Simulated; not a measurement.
# Pb(100) / 4 layers MgS / Pb(100) under bias

How much leaks through the barrier in Pb(100) / 4 layers MgS / Pb(100)?

Method: plane-wave DFT, PBE+D3(BJ), PAW files; relaxation of a short slab with its lowest layers held; PAW set soft_1, in the first sound run; inputs show where later runs differ.

### 1. The structure

The cell holds 16 atoms: 8 Pb, 4 S and 4 Mg. Cell: a = 3.501 Å, b = 3.501 Å, c = 43.906 Å, α = 90.0°, β = 90.0°, γ = 90.0°. It derives from MgS and Pb. Vacuum lies along c.

### 2. Relaxing the junction's middle

The distances at the junction aren't known in advance. A short slab of four layers a side finds them cheaply; its lowest layers are held. D3(BJ) dispersion is added in case the barrier binds weakly; it also acts between the metal's atoms, where it tends to overbind.

Input file input.yaml:

```yaml
crystal:
  lattice:
    - [3.5007442523, 0.0, 0.0]
    - [0.0, 3.5007442523, 0.0]
    - [0.0, 0.0, 43.9057595872]
  atoms:
    - { symbol: Pb, position: [0.5, 0.5, 0.1366563307] }
    - { symbol: Pb, position: [0.0, 0.0, 0.1930361775] }
    - { symbol: Pb, position: [0.5, 0.5, 0.2494160243] }
    - { symbol: Pb, position: [0.0, 0.0, 0.3057958711] }
    - { symbol: S, position: [0.0, 0.0, 0.3725381882] }
    - { symbol: Mg, position: [0.5, 0.5, 0.3725381882] }
    - { symbol: S, position: [0.5, 0.5, 0.4347366743] }
    - { symbol: Mg, position: [0.0, 0.0, 0.4347366743] }
    - { symbol: S, position: [0.0, 0.0, 0.4969351604] }
    - { symbol: Mg, position: [0.5, 0.5, 0.4969351604] }
    - { symbol: S, position: [0.5, 0.5, 0.5591336465] }
    - { symbol: Mg, position: [0.0, 0.0, 0.5591336465] }
    - { symbol: Pb, position: [0.5, 0.5, 0.6258759636] }
    - { symbol: Pb, position: [0.0, 0.0, 0.6822558104] }
    - { symbol: Pb, position: [0.5, 0.5, 0.7386356572] }
    - { symbol: Pb, position: [0.0, 0.0, 0.795015504] }
kpoints:
  mp_grid: { grid: [7, 7, 1] }
hamiltonian:
  xc: pbe
  dispersion: d3bj
  pseudopotentials: { kind: paw, paw: { folder: soft_1 } }
scf:
  occupations: { method: fermi_dirac, width: 0.1 }
relax:
  f_tol: 0.03
  max_steps: 80
  constraints: [{ sites: [0, 1] }]
output:
  write_potential: true
  write_density: true
  volumetric_format: npy
```

The run is started by

```
$ dft run input.yaml --threads 4 --pin off --max-ram 15360MiB --backend cpu --events-out ev --progress --plain --runs-dir out
```

Numbers of over 12 decimals in the logs are rounded to 6 here.

Log:

```text
Warning: crystal.symmetry: narrowed to the stabiliser of the relax constraints — unitary ops 16 → 8; lowered at sites 0, 1, 14, 15 (the operations that carried what is held of a site onto what its image site leaves free; the constrained walk keeps no symmetry that its constraints do not admit)
Engine: dft, aarch64-unknown-linux-gnu
Pseudopotentials: kind: paw
Pseudopotential: Pb, paw, valence charge 14, recommended cutoff 420 eV (normal), soft_1/Pb.paw
Pseudopotential: S, paw, valence charge 6, recommended cutoff 420 eV (normal), soft_1/S.paw
Pseudopotential: Mg, paw, valence charge 10, recommended cutoff 420 eV (normal), soft_1/Mg.paw
Functional definition: PBE
  parameter kappa = 0.804
  parameter beta = 0.066725
  exchange = pbe_x(kappa = kappa, mu = beta*pi^2/3)
  correlation = pbe_c(beta = beta)
Crystal: 16 atoms, lattice volume = 538.074 Å³
Basis set: ecut = 420 eV, 10463 PW (Γ), exchange–correlation on 48×48×600 points (8 copies of the dense FFT grid, shifted against one another)
Bands: 106, of which v1, the nominal top of the filled ones, is band 88 counted from 1 (87 counted from 0)
Symmetry: 8 space group operations
k-points: 10 of 49
Non-local potential: Pb, projectors of the file, l = 0: 2, l = 1: 2, l = 2: 2, l = 3: 1
Non-local potential: S, projectors of the file, l = 0: 2, l = 1: 2, l = 2: 1
Non-local potential: Mg, projectors of the file, l = 0: 3, l = 1: 2, l = 2: 1
PAW form: soft (Blöchl's): semilocal exchange-correlation on the pseudo side does not see the compensation charge
PAW one-centre angular grid: Pb, 590 points (default); XC on 64 Gauss nodes
PAW one-centre angular grid: S, 110 points (default); XC on 64 Gauss nodes
PAW one-centre angular grid: Mg, 110 points (default); XC on 64 Gauss nodes
Initial density: superposition of atomic densities (neutral atoms: chi_scale 0, normalization atom)
Initial wavefunctions: pseudopotential atomic-orbital guess
Functional: x = pbe(κ = 0.804, μ = 0.219515), c = pbe(β = 0.066725)
SCF iter   1: F=—  HF=-106591.043294 eV  |F-HF|=—  |Δ(HF+E_count)|=         —  Δρ=2.39e-2  dr2=6.64e0  ethr=3.10e-3  ⟨swp⟩=14.5  Hψ=6250  notcnv=0  defer=1
preconditioner: auto → LDOS  [metal: Δε(μ)=0.192 eV  Ē_g=14.620 eV  σ=0.100 eV  W_gap=0.41  n_scr=106 (ndim 8)  ℏωp=19.2 eV  f_vac=0.261  D(μ)=4.46/eV (n_scr^D=16)  β→1.0]
SCF iter   2: F=—  HF=-106590.404306 eV  |F-HF|=—  |Δ(HF+E_count)|=   6.39e-1  Δρ=2.08e-2  dr2=4.03e0  ethr=3.10e-3  ⟨swp⟩=3.9  Hψ=2135  notcnv=0  defer=19
SCF iter   3: F=—  HF=-106589.159787 eV  |F-HF|=—  |Δ(HF+E_count)|=    1.24e0  Δρ=2.56e-3  dr2=7.39e-2  ethr=2.29e-3  ⟨swp⟩=3.0  Hψ=1779  notcnv=0  defer=31
SCF iter   4: F=—  HF=-106589.165250 eV  |F-HF|=—  |Δ(HF+E_count)|=   5.46e-3  Δρ=1.31e-3  dr2=4.62e-2  ethr=4.20e-5  ⟨swp⟩=2.9  Hψ=1738  notcnv=0  defer=31
SCF iter   5: F=—  HF=-106589.155539 eV  |F-HF|=—  |Δ(HF+E_count)|=   9.71e-3  Δρ=3.72e-4  dr2=2.92e-3  ethr=2.62e-5  ⟨swp⟩=2.1  Hψ=1401  notcnv=0  defer=28
SCF iter   6: F=—  HF=-106589.155793 eV  |F-HF|=—  |Δ(HF+E_count)|=   2.54e-4  Δρ=1.66e-4  dr2=5.08e-4  ethr=1.66e-6  ⟨swp⟩=2.0  Hψ=1319  notcnv=0  defer=28
SCF iter   7: F=-106589.155863 eV  HF=-106589.155871 eV  |F-HF|=8.54e-6  |Δ(HF+E_count)|=   7.82e-5  Δρ=4.20e-5  dr2=1.67e-5  ethr=1.28e-8  ⟨swp⟩=11.9  Hψ=10684  notcnv=0
SCF 1 converged in 7 iterations: F = -106589.155863 eV  dr2 = 1.67e-5
  greatest PAW one-centre occupation: 1.000 electrons in one spin orbital (limit 2), on the Mg atom at site 9 (counted from 0), in its partial waves of l = 0
relax step   1: F+E_penalty+E_count = -106589.15586271 eV  Δ(F+E_penalty+E_count) = +0.000e0 eV  max|allowed force component| = 6.570e-1 eV/Å  Δτ_max = 0.0000 Å  (7 SCF iters, dr2 threshold 2.25e-5 eV, accepted)
Initial density: handed on by an earlier stage of this run
Initial wavefunctions: those handed on with the density
iter 1 solved again at ethr=1.27e-4 eV; its pass at ethr=3.10e-3 eV (dr2=2.23e-1 eV) is discarded
SCF iter   1: F=—  HF=-106589.411638 eV  |F-HF|=—  |Δ(HF+E_count)|=         —  Δρ=3.92e-3  dr2=2.27e-1  ethr=1.27e-4  ⟨swp⟩=1.3  Hψ=4251  notcnv=0  defer=7
preconditioner: auto → LDOS  [metal: Δε(μ)=0.140 eV  Ē_g=14.634 eV  σ=0.100 eV  W_gap=0.33  n_scr=106 (ndim 8)  ℏωp=19.2 eV  f_vac=0.261  D(μ)=4.11/eV (n_scr^D=16)  β→1.0]
SCF iter   2: F=—  HF=-106589.438897 eV  |F-HF|=—  |Δ(HF+E_count)|=   2.73e-2  Δρ=3.51e-3  dr2=2.45e-1  ethr=1.27e-4  ⟨swp⟩=3.2  Hψ=1940  notcnv=0  defer=9
SCF iter   3: F=—  HF=-106589.381659 eV  |F-HF|=—  |Δ(HF+E_count)|=   5.72e-2  Δρ=6.26e-4  dr2=1.04e-2  ethr=1.27e-4  ⟨swp⟩=2.7  Hψ=1569  notcnv=0  defer=22
SCF iter   4: F=—  HF=-106589.382071 eV  |F-HF|=—  |Δ(HF+E_count)|=   4.12e-4  Δρ=3.28e-4  dr2=2.87e-3  ethr=5.93e-6  ⟨swp⟩=2.1  Hψ=1325  notcnv=0  defer=22
SCF iter   5: F=—  HF=-106589.381480 eV  |F-HF|=—  |Δ(HF+E_count)|=   5.91e-4  Δρ=8.51e-5  dr2=1.34e-4  ethr=1.63e-6  ⟨swp⟩=2.0  Hψ=1265  notcnv=0  defer=22
SCF iter   6: F=-106589.381475 eV  HF=-106589.381479 eV  |F-HF|=3.98e-6  |Δ(HF+E_count)|=   9.58e-7  Δρ=3.78e-5  dr2=1.67e-5  ethr=1.53e-8  ⟨swp⟩=11.5  Hψ=10284  notcnv=0
SCF 2 converged in 6 iterations: F = -106589.381475 eV  dr2 = 1.67e-5
  greatest PAW one-centre occupation: 1.000 electrons in one spin orbital (limit 2), on the Mg atom at site 7 (counted from 0), in its partial waves of l = 0
relax step   2: F+E_penalty+E_count = -106589.38147487 eV  Δ(F+E_penalty+E_count) = -2.256e-1 eV  max|allowed force component| = 2.090e-1 eV/Å  Δτ_max = 0.1916 Å  (6 SCF iters, dr2 threshold 2.70e-5 eV, accepted)
SCF iter   1: F=—  HF=-106589.438185 eV  |F-HF|=—  |Δ(HF+E_count)|=         —  Δρ=3.00e-3  dr2=1.13e-1  ethr=1.26e-3  ⟨swp⟩=6.5  Hψ=3199  notcnv=0  defer=16
preconditioner: auto → LDOS  [metal: Δε(μ)=0.174 eV  Ē_g=14.645 eV  σ=0.100 eV  W_gap=0.41  n_scr=106 (ndim 8)  ℏωp=19.2 eV  f_vac=0.257  D(μ)=4.05/eV (n_scr^D=16)  β→1.0]
SCF iter   2: F=—  HF=-106589.445870 eV  |F-HF|=—  |Δ(HF+E_count)|=   7.69e-3  Δρ=1.87e-3  dr2=8.64e-2  ethr=6.42e-5  ⟨swp⟩=2.3  Hψ=1819  notcnv=0  defer=23
SCF iter   3: F=—  HF=-106589.433489 eV  |F-HF|=—  |Δ(HF+E_count)|=   1.24e-2  Δρ=3.75e-4  dr2=2.18e-3  ethr=4.91e-5  ⟨swp⟩=2.0  Hψ=1376  notcnv=0  defer=23
SCF iter   4: F=—  HF=-106589.433978 eV  |F-HF|=—  |Δ(HF+E_count)|=   4.89e-4  Δρ=2.12e-4  dr2=1.70e-3  ethr=1.24e-6  ⟨swp⟩=3.0  Hψ=1703  notcnv=0  defer=21
SCF iter   5: F=—  HF=-106589.433637 eV  |F-HF|=—  |Δ(HF+E_count)|=   3.41e-4  Δρ=5.47e-5  dr2=5.61e-5  ethr=9.68e-7  ⟨swp⟩=2.0  Hψ=1220  notcnv=0  defer=21
SCF iter   6: F=—  HF=-106589.433646 eV  |F-HF|=—  |Δ(HF+E_count)|=   9.41e-6  Δρ=2.81e-5  dr2=1.49e-5  ethr=3.19e-8  ⟨swp⟩=2.0  Hψ=1686  notcnv=0  defer=21
SCF iter   7: F=-106589.433645 eV  HF=-106589.433646 eV  |F-HF|=1.06e-6  |Δ(HF+E_count)|=   7.35e-7  Δρ=1.02e-5  dr2=1.91e-6  ethr=1.55e-9  ⟨swp⟩=11.0  Hψ=9506  notcnv=0
SCF 3 converged in 7 iterations: F = -106589.433645 eV  dr2 = 1.91e-6
relax step   3: F+E_penalty+E_count = -106589.43364459 eV  Δ(F+E_penalty+E_count) = -5.217e-2 eV  max|allowed force component| = 9.747e-2 eV/Å  Δτ_max = 0.1931 Å  (7 SCF iters, dr2 threshold 2.73e-6 eV, accepted)
[...]
relax step   4: F+E_penalty+E_count = -106589.45789952 eV  Δ(F+E_penalty+E_count) = -2.425e-2 eV  max|allowed force component| = 4.077e-2 eV/Å  Δτ_max = 0.1941 Å  (8 SCF iters, dr2 threshold 9.61e-7 eV, accepted)
[...]
relax step   5: F+E_penalty+E_count = -106589.47096070 eV  Δ(F+E_penalty+E_count) = -1.306e-2 eV  max|allowed force component| = 5.590e-2 eV/Å  Δτ_max = 0.1951 Å  (9 SCF iters, accepted)
[...]
relax step   6: F+E_penalty+E_count = -106589.47887554 eV  Δ(F+E_penalty+E_count) = -7.915e-3 eV  max|allowed force component| = 5.304e-2 eV/Å  Δτ_max = 0.1957 Å  (9 SCF iters, accepted)
[...]
relax step   7: F+E_penalty+E_count = -106589.48138673 eV  Δ(F+E_penalty+E_count) = -2.511e-3 eV  max|allowed force component| = 1.673e-2 eV/Å  Δτ_max = 0.1240 Å  (8 SCF iters, dr2 threshold 2.53e-6 eV, accepted)
iter 1 solved again at ethr=1.00e-10 eV; its pass at ethr=3.10e-3 eV (dr2=1.76e-7 eV) is discarded
SCF iter   1: F=—  HF=-106589.481072 eV  |F-HF|=—  |Δ(HF+E_count)|=         —  Δρ=4.56e-6  dr2=1.81e-7  ethr=1.00e-10  ⟨swp⟩=2.0  Hψ=3025  notcnv=0  defer=15
preconditioner: auto → LDOS  [insulator: Δε(μ)=0.244 eV  Ē_g=14.608 eV  σ=0.100 eV  W_gap=0.54  n_scr=106 (ndim 8)  ℏωp=19.2 eV  f_vac=0.241  D(μ)=3.86/eV (n_scr^D=14)  ε∞_Penn≈2.7  β→1.0]
SCF iter   2: F=—  HF=-106589.481387 eV  |F-HF|=—  |Δ(HF+E_count)|=   3.15e-4  Δρ=4.79e-6  dr2=3.41e-7  ethr=1.00e-10  ⟨swp⟩=3.1  Hψ=2305  notcnv=0  defer=15
SCF iter   3: F=-106589.481387 eV  HF=-106589.481387 eV  |F-HF|=3.15e-8  |Δ(HF+E_count)|=   4.41e-8  Δρ=1.83e-6  dr2=5.00e-8  ethr=5.68e-11  ⟨swp⟩=8.2  Hψ=7782  notcnv=0
SCF 8 converged in 3 iterations: F = -106589.481387 eV  dr2 = 5.00e-8
relax step   8: F+E_penalty+E_count = -106589.48138681 eV  Δ(F+E_penalty+E_count) = -8.648e-8 eV  max|allowed force component| = 1.678e-2 eV/Å  Δτ_max = 0.0000 Å  (3 SCF iters, accepted)
NSCF: frozen V_eff on 10 k-points
the band table was solved once a step of the walk had ended and its energy, with any forces and stress, was formed, with the checks that follow a solve (5100 applications of the Hamiltonian). They found nothing against the state; the energy, forces and stress were not computed again (output.eigenvalues in the input reference)
WARN: The output density's exchange-correlation potential varies sharply where the density is thin. Do not read a vacuum level from v_tot or v_xc, or from such a field of the output density. On a cell that repeats whose density bears no net charge and no dipole along the vacuum's axis use v_es (v_loc + v_h of the components); under efield.dipole_correction with no amplitude use v_es + v_field, which holds any externa [...]
SCF converged after 3 iterations
Free energy (F): -106589.481387 eV
Harris-Foulkes:  -106589.481387 eV  (|F-HF|=3.15e-8)
Internal energy: -106589.348948 eV  (E = F + TS)
E sigma→0 (E₀):  -106589.415167 eV
Entropy (-TS):   -0.132439 eV (-8.277 meV/atom)
Fermi energy:    6.283797 eV
--- Per-component energies (eV) ---
  E_band       = -2301.507121
  E_kinetic    = 3061.727674
  E_local      = -129150.426068  (includes V_loc(G=0)·N_el)
  E_nonlocal   = 3357.931218
  E_hartree    = 62189.593682
  E_xc         = -2115.076780
  E_vxc        = -1580.472299  (∫ρ·V_xc dr)
  E_paw        = -86783.214891  (= ΣΔE_a)
  E_vpaw       = -2369.442004  (= ΣTr[D̂ρ^β])
  E_aug_tail   = -0.000647  (compensation charges beyond the density's cutoff)
  E_ewald      = 42855.668465
  E_disp       = -5.551600  (pairwise vdW)
  E_smearing   = -0.132439  (= −TS)
  E_closure    = -0.000000  (closes the sum)
  Σ components = -106589.481387   (vs F -106589.481387, Δ=0.00e0)
--- Forces (eV/Å), atoms counted from 1 ---
  atom   1  Pb     0.00000000     0.00000000     0.08373884
  atom   2  Pb    -0.00000000     0.00000000    -0.09131902
  atom   3  Pb     0.00000000     0.00000000     0.00604276
  atom   4  Pb    -0.00000000     0.00000000    -0.00261839
  atom   5  S      0.00000000     0.00000000     0.00188488
  atom   6  Mg     0.00000000     0.00000000     0.00171251
  atom   7  S      0.00000000     0.00000000     0.01678483
  atom   8  Mg     0.00000000     0.00000000     0.00274327
  atom   9  S     -0.00000000    -0.00000000    -0.01265998
  atom  10  Mg    -0.00000000     0.00000000    -0.00413300
  atom  11  S      0.00000000    -0.00000000     0.00069527
  atom  12  Mg     0.00000000     0.00000000     0.00460533
  atom  13  Pb    -0.00000000    -0.00000000    -0.01343279
  atom  14  Pb     0.00000000     0.00000000     0.00538002
  atom  15  Pb     0.00000000    -0.00000000     0.00301103
  atom  16  Pb    -0.00000000     0.00000000    -0.00246757
  max |Σ_I F_I| component: 3.20e-5 eV/Å
--- Band table (eV; the first three rows and the last of 10) ---
  k-point 0: bands = [... 84 lower, 7.7084, 7.7527, 8.0125, 8.5202, 8.5431, 8.6803, 8.6803, 8.7018, ... 14 higher]
  k-point 1: bands = [... 84 lower, 6.7587, 6.7794, 7.2299, 7.2497, 8.1512, 8.3898, 8.4748, 8.8054, ... 14 higher]
  k-point 2: bands = [... 84 lower, 5.2025, 5.2275, 5.5537, 5.5556, 7.2660, 7.3104, 7.4969, 7.5619, ... 14 higher]
  k-point 9: bands = [... 84 lower, 4.3925, 4.4392, 4.4725, 4.5005, 5.3258, 5.3323, 6.0411, 6.0830, ... 14 higher]
--- Relaxed structure (8 steps of the walk, 8 accepted, 0 SCFs on fresh bases) ---
  F+E_penalty+E_count = -106589.48138681 eV   max|allowed force component| = 1.678e-2 eV/Å
  atoms:
    - { symbol: Pb, position: [0.500000, 0.500000, 0.1366563307] }
    - { symbol: Pb, position: [0.0, 0.0, 0.1930361775] }
    - { symbol: Pb, position: [0.500000, 0.500000, 0.252253] }
    - { symbol: Pb, position: [5.9518167139531875e-18, 0, 0.308238] }
    - { symbol: S, position: [3.216948300842547e-17, 0, 0.385740] }
    - { symbol: Mg, position: [0.500000, 0.500000, 0.389464] }
    - { symbol: S, position: [0.500000, 0.500000, 0.447805] }
    - { symbol: Mg, position: [2.7345659705066914e-17, 0, 0.445959] }
    - { symbol: S, position: [2.3798329811828585e-17, 0.0, 0.506702] }
    - { symbol: Mg, position: [0.500000, 0.500000, 0.508624] }
    - { symbol: S, position: [0.500000, 0.500000, 0.568841] }
    - { symbol: Mg, position: [1.437085130548716e-17, 0, 0.565031] }
    - { symbol: Pb, position: [0.500000, 0.500000, 0.646938] }
    - { symbol: Pb, position: [5.001961631138173e-17, 0, 0.702783] }
    - { symbol: Pb, position: [0.500000, 0.500000, 0.762332] }
    - { symbol: Pb, position: [5.4448666767282395e-17, 0, 0.817360] }
```

Wall time 2.4 min (4 threads of Arm Neoverse V1, shared host); peak memory 1.5 GiB; 9.3 min of CPU time.

The steps of the relaxation:

| step | energy less that of the first step (eV) | largest force component (eV/Å) |
| --- | --- | --- |
| 1 | 0.0000 | 0.6570 |
| 2 | -0.2256 | 0.2090 |
| 3 | -0.2778 | 0.0975 |
| 4 | -0.3020 | 0.0408 |
| 5 | -0.3151 | 0.0559 |
| 6 | -0.3230 | 0.0530 |
| 7 | -0.3255 | 0.0167 |
| 8 | -0.3255 | 0.0168 |

The atoms that moved most (Å):

| atom | dx | dy | dz | length |
| --- | --- | --- | --- | --- |
| Pb15 | 0.000 | 0.000 | 1.040 | 1.040 |
| Pb16 | 0.000 | 0.000 | 0.981 | 0.981 |
| Pb13 | 0.000 | 0.000 | 0.925 | 0.925 |
| Pb14 | 0.000 | 0.000 | 0.901 | 0.901 |
| Mg6 | 0.000 | 0.000 | 0.743 | 0.743 |
| S5 | 0.000 | 0.000 | 0.580 | 0.580 |
| S7 | 0.000 | 0.000 | 0.574 | 0.574 |
| Mg10 | 0.000 | 0.000 | 0.513 | 0.513 |

Numbers from this step:

| Quantity | Value |
| --- | --- |
| free energy | -106589.4814 eV |
| energy at zero smearing | -106589.4152 eV |
| Fermi energy | 6.284 eV |

The largest force component on a free atom ends at 0.017 eV/Å, under the tolerance of 0.03, after 8 steps.

(Continued in part 2 of 2.)

[Logs are printed without paths, hosts, clocks, repeated set-up lines and the standing remarks that a program may print on its own settings, such as how far it seeks lower states.]

[Hosts, paths, dates, database ids (printed as entryN), source tags and the programs' standing remarks are cut or masked in the printed files.]
